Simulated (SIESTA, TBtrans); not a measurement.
## Green-function transport: 2 layers of MgO(001) between V(100) leads (relaxed at zero bias, lead layers held)

A study of how the conductance of 2 layers of MgO(001) between V(100) leads (relaxed at zero bias, lead layers held) changes with the level of theory. The current runs along the third cell vector; the first and last atoms are layers of the leads.

Program: SIESTA 5.4.2 and TBtrans 5.4.2. Level of theory: PBE, numerical atomic orbitals (DZP), PseudoDojo norm-conserving files converted to PSML; other levels are named step by step, in the first sound run; inputs show where later runs differ. Results are calculated unless marked as measured.

Most raw output is cut from this account.

**1. Set-up**

The cell holds 20 atoms: 16 V, 2 O and 2 Mg. Cell: a = 2.990 Å, b = 2.990 Å, c = 28.845 Å, α = 90.0°, β = 90.0°, γ = 90.0°. Regions: left electrode layer, 6 atoms (6 V); scattering region, 8 atoms (4 V, 2 O and 2 Mg); right electrode layer, 6 atoms (6 V). The structure's axis is c.

**2. Relaxation with the leads held**

Contact distances set the coupling to the leads, so they are relaxed before any transport step; the lead layers are held so that they stay copies of the electrode cell.

The input, RELAX.fdf:

```
SystemLabel RELAX
NumberOfAtoms 20
NumberOfSpecies 3
%block ChemicalSpeciesLabel
  1 23 V
  2 8 O
  3 12 Mg
%endblock ChemicalSpeciesLabel
LatticeConstant 1.0 Ang
%block LatticeVectors
  2.990000 0.000000 0.000000
  0.000000 2.990000 0.000000
  0.000000 0.000000 28.845000
%endblock LatticeVectors
AtomicCoordinatesFormat Ang
%block AtomicCoordinatesAndAtomicSpecies
  0.000000 0.000000 0.747500 1
  1.495000 1.495000 2.242500 1
  0.000000 0.000000 3.737500 1
  1.495000 1.495000 5.232500 1
  0.000000 0.000000 6.727500 1
  1.495000 1.495000 8.222500 1
  0.000000 0.000000 9.717500 1
  1.495000 1.495000 11.212500 1
  1.495000 1.495000 13.362500 2
  0.000000 0.000000 13.362500 3
  0.000000 0.000000 15.482500 2
  1.495000 1.495000 15.482500 3
  0.000000 0.000000 17.632500 1
  1.495000 1.495000 19.127500 1
  0.000000 0.000000 20.622500 1
  1.495000 1.495000 22.117500 1
  0.000000 0.000000 23.612500 1
  1.495000 1.495000 25.107500 1
  0.000000 0.000000 26.602500 1
  1.495000 1.495000 28.097500 1
%endblock AtomicCoordinatesAndAtomicSpecies
XC.Functional GGA
XC.Authors PBE
PAO.BasisSize DZP
PAO.EnergyShift 0.01 Ry
PAO.SplitNorm 0.15
Mesh.Cutoff 200 Ry
ElectronicTemperature 1200 K
Spin non-polarized
MaxSCFIterations 100
SCF.MustConverge false
SCF.DM.Tolerance 0.001
SCF.H.Tolerance 0.01 eV
SCF.Mixer.Method Pulay
SCF.Mixer.Weight 0.1
SCF.Mixer.History 8
WriteMullikenPop 1
%block kgrid.MonkhorstPack
  4 0 0 0.0
  0 4 0 0.0
  0 0 1 0.0
%endblock kgrid.MonkhorstPack
Diag.ParallelOverK true
MD.TypeOfRun Broyden
MD.Steps 14
MD.MaxForceTol 0.1 eV/Ang
MD.MaxDispl 0.15 Ang
Geometry.Must.Converge false
WriteForces true
WriteMDXmol true
%block Geometry.Constraints
  atom [1 -- 6]
  atom [15 -- 20]
%endblock Geometry.Constraints
```

Launch:

```bash
$ OMP_NUM_THREADS=1 mpirun -n 4 siesta RELAX.fdf > relax.out
```

Elapsed: 9.6 min, on 4 MPI ranks of Arm Neoverse N1, shared host; peak memory 1 GiB.

The steps of the relaxation:

```csv
step,energy less that of the first step (eV)
1,0.0000
2,-0.1083
3,-0.2524
4,-0.2746
5,-0.2945
6,-0.3036
7,-0.3044
8,-0.3035
```

The atoms that moved most (Å):

```csv
atom,dx,dy,dz,length
V13,0.000,0.000,0.100,0.100
V8,0.000,0.000,-0.100,0.100
Mg10,0.000,0.000,-0.074,0.074
V14,0.000,0.000,-0.074,0.074
Mg12,0.000,0.000,0.074,0.074
V7,0.000,0.000,0.074,0.074
O11,0.000,0.000,0.024,0.024
O9,0.000,0.000,-0.024,0.024
```

The relaxed structure:

```xyz
20
Lattice="2.9900 0.0000 0.0000 0.0000 2.9900 0.0000 0.0000 0.0000 28.8450" Properties=species:S:1:pos:R:3 pbc="T T T"
V     0.0000    0.0000    0.7475
V     1.4950    1.4950    2.2425
V     0.0000    0.0000    3.7375
V     1.4950    1.4950    5.2325
V     0.0000    0.0000    6.7275
V     1.4950    1.4950    8.2225
V     0.0000    0.0000    9.7915
V     1.4950    1.4950   11.1129
O     1.4950    1.4950   13.3385
Mg    0.0000    0.0000   13.2882
O     0.0000    0.0000   15.5068
Mg    1.4950    1.4950   15.5566
V     0.0000    0.0000   17.7324
V     1.4950    1.4950   19.0533
V     0.0000    0.0000   20.6225
V     1.4950    1.4950   22.1175
V     0.0000    0.0000   23.6125
V     1.4950    1.4950   25.1075
V     0.0000    0.0000   26.6025
V     1.4950    1.4950   28.0975
```

This step gave:

* free energy: -36258.7856 eV
* Fermi energy: -6.022 eV
* orbitals: 348
* largest force component on a free atom: 0.08868 eV/Å
* geometry steps: 9

The path lists 8 of the run's 9 geometries; the energy of the last one is missing from the table. From the first geometry to the last the energy changes by -0.301 eV.

**3. Bulk run of the lead**

This step: PBE, numerical atomic orbitals (DZP), PseudoDojo norm-conserving files converted to PSML; periodic bulk run (SIESTA 5.4.2).

System of this step: principal layer of the lead. The cell holds 6 atoms: 6 V. Its edges and angles: a = 2.990 Å, b = 2.990 Å, c = 8.970 Å, α = 90.0°, β = 90.0°, γ = 90.0°. The structure's axis is c.

The half-infinite leads enter through self-energies, which come from the Hamiltonian of one bulk principal layer. This run also gives the lead's Fermi level, to which the junction is matched.

The input, ELEC.fdf:

```
SystemLabel ELEC
NumberOfAtoms 6
NumberOfSpecies 3
%block ChemicalSpeciesLabel
  1 23 V
  2 8 O
  3 12 Mg
%endblock ChemicalSpeciesLabel
LatticeConstant 1.0 Ang
%block LatticeVectors
  2.990000 0.000000 0.000000
  0.000000 2.990000 0.000000
  0.000000 0.000000 8.970000
%endblock LatticeVectors
AtomicCoordinatesFormat Ang
%block AtomicCoordinatesAndAtomicSpecies
  0.000000 0.000000 0.747500 1
  1.495000 1.495000 2.242500 1
  0.000000 0.000000 3.737500 1
  1.495000 1.495000 5.232500 1
  0.000000 0.000000 6.727500 1
  1.495000 1.495000 8.222500 1
%endblock AtomicCoordinatesAndAtomicSpecies
XC.Functional GGA
XC.Authors PBE
PAO.BasisSize DZP
PAO.EnergyShift 0.01 Ry
PAO.SplitNorm 0.15
Mesh.Cutoff 300 Ry
ElectronicTemperature 300 K
Spin non-polarized
MaxSCFIterations 200
SCF.MustConverge true
SCF.DM.Tolerance 0.0001
SCF.H.Tolerance 0.001 eV
SCF.Mixer.Method Pulay
SCF.Mixer.Weight 0.05
SCF.Mixer.History 10
WriteMullikenPop 1
%block kgrid.MonkhorstPack
  10 0 0 0.0
  0 10 0 0.0
  0 0 12 0.0
%endblock kgrid.MonkhorstPack
Diag.ParallelOverK true
TS.HS.Save true
TS.DE.Save true
```

Launch:

```bash
$ OMP_NUM_THREADS=1 mpirun -n 4 siesta ELEC.fdf > periodic.lead.out
```

The job ended after 55 s (4 MPI ranks; peak memory 0.78 GiB).

This step gave:

- free energy: -12046.2361 eV
- Fermi energy: -6.672 eV
- orbitals: 114
- largest coupling past the next principal layer: 0 eV

SIESTA lists orbital radii in bohr. The longest on the lead's atoms, 7.34 bohr, is 3.88 Å, so two such orbitals overlap up to 7.77 Å; the nearest atoms of layers two apart are 10.68 Å apart. The projectors of the pseudopotentials let the Hamiltonian reach a little farther than the overlap.

The open system couples each principal layer to its neighbours alone. The stored Hamiltonian has no element past the next layer.

**4. The junction at zero bias, case PBE, DZP, periodic**

This step: PBE, numerical atomic orbitals (DZP), PseudoDojo norm-conserving files converted to PSML; periodic run of the junction (SIESTA 5.4.2).

System of this step: 2 layers of MgO(001) between V(100) leads as built, then relaxed. The cell holds 20 atoms: 16 V, 2 O and 2 Mg. Cell: a = 2.990 Å, b = 2.990 Å, c = 28.845 Å, α = 90.0°, β = 90.0°, γ = 90.0°. Regions: left electrode layer, 6 atoms (6 V); scattering region, 8 atoms (4 V, 2 O and 2 Mg); right electrode layer, 6 atoms (6 V). The structure's axis is c.

The junction runs as a periodic cell, and its Hamiltonian is saved for the transmission.

The input, DEV.fdf:

```
SystemLabel DEV
NumberOfAtoms 20
NumberOfSpecies 3
%block ChemicalSpeciesLabel
  1 23 V
  2 8 O
  3 12 Mg
%endblock ChemicalSpeciesLabel
LatticeConstant 1.0 Ang
%block LatticeVectors
  2.990000 0.000000 0.000000
  0.000000 2.990000 0.000000
  0.000000 0.000000 28.845000
%endblock LatticeVectors
AtomicCoordinatesFormat Ang
%block AtomicCoordinatesAndAtomicSpecies
  0.000000 0.000000 0.747500 1
  1.495000 1.495000 2.242500 1
  0.000000 0.000000 3.737500 1
  1.495000 1.495000 5.232500 1
  0.000000 0.000000 6.727500 1
  1.495000 1.495000 8.222500 1
  -0.000000 0.000000 9.791513 1
  1.495000 1.495000 11.112910 1
  1.495000 1.495000 13.338467 2
  -0.000000 -0.000000 13.288193 3
  0.000000 0.000000 15.506809 2
  1.495000 1.495000 15.556553 3
  0.000000 -0.000000 17.732372 1
  1.495000 1.495000 19.053300 1
  0.000000 0.000000 20.622500 1
  1.495000 1.495000 22.117500 1
  0.000000 0.000000 23.612500 1
  1.495000 1.495000 25.107500 1
  0.000000 0.000000 26.602500 1
  1.495000 1.495000 28.097500 1
%endblock AtomicCoordinatesAndAtomicSpecies
XC.Functional GGA
XC.Authors PBE
PAO.BasisSize DZP
PAO.EnergyShift 0.01 Ry
PAO.SplitNorm 0.15
Mesh.Cutoff 300 Ry
ElectronicTemperature 300 K
Spin non-polarized
MaxSCFIterations 200
SCF.MustConverge true
SCF.DM.Tolerance 0.0001
SCF.H.Tolerance 0.001 eV
SCF.Mixer.Method Pulay
SCF.Mixer.Weight 0.05
SCF.Mixer.History 10
WriteMullikenPop 1
%block kgrid.MonkhorstPack
  10 0 0 0.0
  0 10 0 0.0
  0 0 2 0.0
%endblock kgrid.MonkhorstPack
%block TS.Elecs
  Left
  Right
%endblock TS.Elecs
%block TS.Elec.Left
  HS ELEC.TSHS
  DM-init bulk
  chemical-potential Left
  semi-inf-direction -A3
  electrode-position 1
  bulk true
  Eta 0.0001 eV
  Out-of-core true
  tbt.Out-of-core false
%endblock TS.Elec.Left
%block TS.Elec.Right
  HS ELEC.TSHS
  DM-init bulk
  chemical-potential Right
  semi-inf-direction +A3
  electrode-position end -1
  bulk true
  Eta 0.0001 eV
  Out-of-core true
  tbt.Out-of-core false
%endblock TS.Elec.Right
%block TS.ChemPots
  Left
  Right
%endblock TS.ChemPots
%block TS.ChemPot.Left
  mu V/2
  contour.eq
    begin
      C-Left
      T-Left
    end
%endblock TS.ChemPot.Left
%block TS.Contour.C-Left
  part circle
  from -100.0 eV + V/2 to -10 kT + V/2
  points 40
  method g-legendre
%endblock TS.Contour.C-Left
%block TS.Contour.T-Left
  part tail
  from prev to inf
  points 10
  method g-fermi
%endblock TS.Contour.T-Left
%block TS.ChemPot.Right
  mu -V/2
  contour.eq
    begin
      C-Right
      T-Right
    end
%endblock TS.ChemPot.Right
%block TS.Contour.C-Right
  part circle
  from -100.0 eV - V/2 to -10 kT - V/2
  points 40
  method g-legendre
%endblock TS.Contour.C-Right
%block TS.Contour.T-Right
  part tail
  from prev to inf
  points 10
  method g-fermi
%endblock TS.Contour.T-Right
TS.Elecs.Neglect.Principal true
TS.Contours.Eq.Pole 2.5 eV
%block TS.Contours.nEq
  neq
%endblock TS.Contours.nEq
%block TS.Contour.nEq.neq
  part line
  from -|V|/2 - 5 kT to |V|/2 + 5 kT
  delta 0.02 eV
  method mid-rule
%endblock TS.Contour.nEq.neq
Diag.ParallelOverK true
SaveElectrostaticPotential true
DM.UseSaveDM true
SolutionMethod diagon
TS.HS.Save true
```

Launch:

```bash
$ OMP_NUM_THREADS=1 mpirun -n 4 siesta DEV.fdf > periodic.scf0.out
```

Elapsed: 5.8 min, on 4 MPI ranks; peak memory 1.1 GiB.

This step gave:

| Property | Result |
| --- | --- |
| free energy | -36257.9278 eV |
| Fermi energy | -6.004 eV |
| orbitals | 348 |
| lead step | 0.004792 eV |

This run is periodic; the leads' self-energies come in only at the next step. Counted from each run's Fermi level, the end layer's on-site energies lie 0.0048 eV from those of the bulk electrode, a small step on average.

**5. Transmission at zero bias, case PBE, DZP, periodic**

This step: PBE, numerical atomic orbitals (DZP), PseudoDojo norm-conserving files converted to PSML; Hamiltonian of the periodic cell between leads' self-energies (TBtrans 5.4.2).

T(E) comes from the Green function of the saved Hamiltonian with both leads attached, energy by energy.

The input, TBT.fdf:

```
TS.Voltage 0 eV
TBT.HS DEV.TSHS
%block TBT.k
  18 0 0 0.0
  0 18 0 0.0
  0 0 1 0.0
%endblock TBT.k
%block TBT.Contour.line
  from -1.02 eV to 1.02 eV
  delta 0.04 eV
  method mid-rule
%endblock TBT.Contour.line
TBT.T.Bulk true
TBT.DOS.Gf true
TBT.T.Eig 0
TBT.Elecs.Eta 0.0001 eV
%include DEV.fdf
```

Launch:

```bash
$ OMP_NUM_THREADS=1 mpirun -n 4 tbtrans TBT.fdf > periodic.tbt0.out
```

Elapsed: 8.3 min, on 4 MPI ranks; peak memory 0.22 GiB.

This step gave:

| Property | Result |
| --- | --- |
| transmission at the Fermi level | 0.009430 |
| open channels of the lead | 2.537 |
| conductance | 0.01016 G₀ |
| conductance per area | 8.81e12 S/m² |

One spin. The transmission by energy, zero at the Fermi level:

```csv
energy (eV),transmission
-1.000,0.00702
-0.920,0.0114
-0.800,0.0113
-0.720,0.0126
-0.600,0.0161
-0.520,0.0173
-0.440,0.0291
-0.320,0.0446
-0.240,0.0311
-0.160,0.0198
-0.040,0.0102
0.000,0.00943
0.040,0.0105
0.160,0.0111
0.240,0.0153
0.320,0.0977
0.440,0.0312
0.520,0.00767
0.600,0.00425
0.720,0.00887
0.800,0.0169
0.920,0.0201
1.000,0.0320
```

At the mean Fermi level; k in fractions of b1, b2. Transmission by k, the first 40 of 164 rows:

```csv
k1,k2,weight,t
-0.4444,0,0.006173,0.0243
-0.3889,0,0.006173,0.01183
-0.3333,0,0.006173,0.007087
-0.2778,0,0.006173,0.003425
-0.2222,0,0.006173,0.005376
-0.1667,0,0.006173,0.01571
-0.1111,0,0.006173,0.001893
-0.05556,0,0.006173,1.52e-5
0,0,0.003086,4.19e-8
0.5,0,0.003086,0.02968
-0.4444,0.05556,0.006173,0.03544
-0.3889,0.05556,0.006173,0.02234
-0.3333,0.05556,0.006173,0.01651
-0.2778,0.05556,0.006173,0.003459
-0.2222,0.05556,0.006173,0.003354
-0.1667,0.05556,0.006173,0.00491
-0.1111,0.05556,0.006173,3.99e-4
-0.05556,0.05556,0.006173,1.46e-6
0,0.05556,0.006173,1.52e-5
0.05556,0.05556,0.006173,1.46e-6
0.1111,0.05556,0.006173,3.99e-4
0.1667,0.05556,0.006173,0.00491
0.2222,0.05556,0.006173,0.003354
0.2778,0.05556,0.006173,0.003459
0.3333,0.05556,0.006173,0.01651
0.3889,0.05556,0.006173,0.02234
0.4444,0.05556,0.006173,0.03544
0.5,0.05556,0.006173,0.03999
-0.4444,0.1111,0.006173,0.06116
-0.3889,0.1111,0.006173,0.03706
-0.3333,0.1111,0.006173,0.01412
-0.2778,0.1111,0.006173,5.11e-4
-0.2222,0.1111,0.006173,7.68e-4
-0.1667,0.1111,0.006173,6.47e-4
-0.1111,0.1111,0.006173,0.003042
-0.05556,0.1111,0.006173,3.99e-4
0,0.1111,0.006173,0.001893
0.05556,0.1111,0.006173,3.99e-4
0.1111,0.1111,0.006173,0.003042
0.1667,0.1111,0.006173,6.47e-4
```

Mulliken DOS an atom, one spin over height of the atomic layer and energy from the Fermi level.

log10 of the mean of each cell in states/eV. Values, 12 rows by 6 columns:
```
-0.6 -0.5 -1.8 -1.8 -0.5 -0.6
-0.7 -0.5 -1.9 -1.9 -0.5 -0.7
-0.6 -0.3 -2.0 -1.9 -0.3 -0.6
-0.3  0.1 -1.5 -1.5  0.1 -0.3
-0.2  0.1 -1.4 -1.4  0.1 -0.2
-0.1 -0.3 -1.7 -1.7 -0.3 -0.2
 0.9 -0.1 -1.1 -1.5 -0.2  0.2
 0.0 -0.2 -1.4 -1.4 -0.2  0.0
 0.0 -0.2 -1.5 -1.5 -0.2  0.0
 0.0 -0.2 -1.7 -1.7 -0.2  0.0
 0.0 -0.1 -1.7 -1.7 -0.1  0.0
 0.0 -0.1 -1.7 -1.7 -0.1  0.0
```
Columns: height of the atomic layer (Å) from 9.79 to 19.1 (not evenly spaced); rows upwards: energy from the Fermi level (eV) from -1 to 1.

One spin. Open channels of the lead against energy, zero at the Fermi level:

energy (eV), open channels of the lead and a bar from the least value:
```
   -1.000       1.92 ###############
   -0.920       2.00 ################
   -0.800       2.13 ##################
   -0.720       2.22 ####################
   -0.600       2.10 ##################
   -0.520       2.30 #####################
   -0.440       2.18 ###################
   -0.320       2.57 ##########################
   -0.240       2.85 ##############################
   -0.160       2.84 ##############################
   -0.040       2.62 ##########################
    0.000       2.54 #########################
    0.040       2.39 #######################
    0.160       2.18 ###################
    0.240       1.98 ################
    0.320       1.71 ###########
    0.440       1.23 ####
    0.520       1.20 ###
    0.600       1.17 ###
    0.720       1.05 #
    0.800       1.08 #
    0.920       1.07 #
    1.000       1.01
```

One spin; device region. Density of states, device against energy, zero at the Fermi level; read off at these points:

```csv
energy (eV),"density of states, device (states/eV)"
-1.000,3.29
-0.960,3.16
-0.880,3.91
-0.840,3.31
-0.800,3.36
-0.720,3.61
-0.680,3.60
-0.640,3.52
-0.560,3.08
-0.520,3.40
-0.440,3.26
-0.400,4.31
-0.360,3.75
-0.280,4.01
-0.240,3.62
-0.200,3.48
-0.120,3.16
-0.080,3.01
-0.040,40.7
0.000,2.56
0.040,2.58
0.080,2.53
0.120,2.51
0.200,2.35
0.240,2.91
0.280,6.62
0.360,5.62
0.400,5.64
0.440,3.13
0.520,1.65
0.560,1.79
0.640,1.41
0.680,1.27
0.720,1.07
0.800,1.14
0.840,1.25
0.880,1.36
0.960,1.02
1.000,0.978
```

The conductance is 0.0102 G0. By hand: With G0 = 2e²/h = 77.48 µS, G = 0.0102 × 77.48 µS = 0.787 µS, a resistance of 1.27 MΩ a cell. Per area that is a resistance of 0.114 Ω µm². The largest transmission lies at k = (0.50, 0.11), 0.066.

**6. Self-consistent junction, 0 V, case basis SZP**

This step: PBE, numerical atomic orbitals (SZP), PseudoDojo norm-conserving files converted to PSML; periodic run of the junction (SIESTA 5.4.2).

Changed here: basis SZP. A smaller basis is cheaper as a rule and a larger one more complete; the conductance shows what that is worth. The electrode was run again at this level first.

Changes to DEV.fdf since step 4:

```diff
@@ -39,3 +39,3 @@
 XC.Authors PBE
-PAO.BasisSize DZP
+PAO.BasisSize SZP
 PAO.EnergyShift 0.01 Ry
```

Launch:

```bash
$ OMP_NUM_THREADS=1 mpirun -n 4 siesta DEV.fdf > szp.scf0.out
```

It took 2.8 min on 4 MPI ranks; peak memory 0.95 GiB.

Numbers from this step:

```
free energy  : -36251.5793 eV
Fermi energy : -5.663 eV
orbitals     : 242
lead step    : 0.01413 eV
```

Counted from each run's Fermi level, the end layer's on-site energies lie 0.014 eV from those of the bulk electrode, a small step on average.

**7. T(E) at 0 V, case basis SZP**

This step: PBE, numerical atomic orbitals (SZP), PseudoDojo norm-conserving files converted to PSML; Hamiltonian of the periodic cell between leads' self-energies (TBtrans 5.4.2).

TBT.fdf is that of step 5.

Launch:

```bash
$ OMP_NUM_THREADS=1 mpirun -n 4 tbtrans TBT.fdf > szp.tbt0.out
```

Run time: 2.9 min. Hardware: 4 MPI ranks; peak memory 0.2 GiB.

This step gave:

* transmission at the Fermi level: 0.01165
* open channels of the lead: 2.562
* conductance: 0.01312 G₀
* conductance per area: 1.14e13 S/m²

One spin. Table of transmission by energy, zero at the Fermi level:

```csv
energy (eV),transmission
-1.000,0.0289
-0.920,0.0230
-0.840,0.0388
-0.800,0.0116
-0.760,0.0643
-0.720,0.0265
-0.600,0.0354
-0.520,0.0113
-0.440,0.0325
-0.320,0.0935
-0.280,0.0978
-0.240,0.0762
-0.160,0.0548
-0.040,0.0172
0.000,0.0116
0.040,0.00983
0.160,0.0236
0.240,0.0237
0.320,0.0867
0.400,0.0875
0.440,0.0859
0.520,0.0165
0.600,0.00921
0.720,0.00941
0.800,0.0126
0.920,0.0137
1.000,0.0280
```

The conductance is 0.0131 G0, 29 % over that of the case PBE, DZP, periodic. That is a thermal mean; T at the Fermi level itself gives 0.0116 G0. Per area that is a resistance of 0.0879 Ω µm².

**8. Levels compared**

This step: transmission of one junction over levels of basis, functional and code, with cost (SIESTA post-processed).

The levels are set side by side. They share one geometry, unless a row names other leads, so they differ by the settings that each row names.

Times from shared hosts. Ladder, by row:

```csv
level,program,"T at E_F, sum over listed spins",conductance (G0),r.m.s. of T(E) from the first row,"core-minutes, all zero-bias steps"
"PBE, DZP, periodic",TBtrans,0.00943,0.01016,0,60.12
basis SZP,TBtrans,0.01165,0.01312,0.02207,24.42
```

1e-10 stands for smaller values and for energies where a level's lead has no channel. The transmission by energy, zero at the Fermi level:

```csv
energy (eV),"PBE, DZP, periodic",basis SZP
-1.000,0.00702,0.0289
-0.920,0.0114,0.0230
-0.800,0.0113,0.0116
-0.720,0.0126,0.0265
-0.600,0.0161,0.0354
-0.520,0.0173,0.0113
-0.440,0.0291,0.0325
-0.320,0.0446,0.0935
-0.240,0.0311,0.0762
-0.160,0.0198,0.0548
-0.040,0.0102,0.0172
0.000,0.00943,0.0116
0.040,0.0105,0.00983
0.160,0.0111,0.0236
0.240,0.0153,0.0237
0.320,0.0977,0.0867
0.440,0.0312,0.0859
0.520,0.00767,0.0165
0.600,0.00425,0.00921
0.720,0.00887,0.00941
0.800,0.0169,0.0126
0.920,0.0201,0.0137
1.000,0.0320,0.0280
```

**9. Results**

- conductance, PBE, DZP, periodic: 0.0102 G₀
- conductance, basis SZP: 0.0131 G₀
- largest force component left on a free atom in the relaxation shown, at its settings: 0.0887 eV/Å

**Reading.** The conductance is 0.0102 G0 by PBE, DZP, periodic and spans 0.0102 (PBE, DZP, periodic) to 0.0131 G0 (basis SZP) over the 2 levels of the ladder counted here; side tests aren't counted. So the choice matters moderately. In the case PBE, DZP, periodic the junction passes 0.40 % of what the lead's channels allow, which is tunnelling. Among rungs that give a conductance the cost spans 24 to 60 core-minutes on shared hosts, where costs within about 30 % count as alike and the number of cycles enters too; no other level comes within 10 % of the conductance by PBE, DZP, periodic. In the case PBE, DZP, periodic T(E) doesn't run one way near the Fermi level; it lies from 0.0094 to 0.012 within 0.08 eV. The transverse mesh and the energy step were not refined, so the conductance is not shown to be converged. The barrier is strained to the lead's lattice, with one termination and registry; semilocal functionals give it too small a gap. Of the session's 8 records, 1 is not shown: repeated electrode runs and relaxations, cycles of the same form as earlier ones, some side tests of settings, or summaries that rest on unsound runs.

[Logs are printed without paths, hosts, clocks, repeated set-up lines and the standing remarks that a program may print on its own settings, such as how far it seeks lower states.]

[Hosts, paths, dates, database ids (printed as entryN), source tags and the programs' standing remarks are cut or masked in the printed files.]
